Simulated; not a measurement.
```
! title: AlB4W3, from a guessed structure to a relaxed one
! method: DFT, PBE, plane-wave PAW, files of the set soft_1, scalar-relativistic, no spin, cell and ions relaxed at zero pressure; PAW set soft_1 (and 1 further level or step)
! program: unnamed code
! settings of one run: cutoff 420 eV, 8×8×3 k-mesh, Fermi-Dirac occupations, smearing width 0.05 eV, PAW set soft 1
! cost: 2 runs, 29 s in all on 4 threads of Arm Neoverse V2, shared host (the runs of this entry)
! notes: Bands cross the Fermi level, so it is a metal or semimetal at this level. The electron count is odd, which forces that without spin polarisation or a larger cell. Spin-orbit coupling is left out, which can matter for elements this heavy. The runs have no spin, and magnetism wasn’t tested.
! space group, relaxed: Pmmm
! conventional cell: a = 3.086, b = 3.184, c = 8.400 Å; α = 90.0°, β = 90.0°, γ = 90.0°
! volume per atom: 10.32 Å³ (guess 11.43)
CELL_PARAMETERS angstrom
3.08626 0.00000 0.00000
0.00000 3.18407 0.00000
0.00000 0.00000 8.40008
ATOMIC_POSITIONS crystal
W 0.50000 0.00000 0.00000
W 0.00000 0.00000 0.69681
W 0.00000 0.00000 0.30319
Al 0.50000 0.50000 0.50000
B 0.00000 0.50000 0.89328
B 0.00000 0.50000 0.10672
B 0.50000 0.50000 0.77769
B 0.50000 0.50000 0.22231
```

[Logs are printed without paths, hosts, clocks, repeated set-up lines and the standing remarks that a program may print on its own settings, such as how far it seeks lower states.]

[Hosts, paths, dates, database ids (printed as entryN), source tags and the programs' standing remarks are cut or masked in the printed files.]
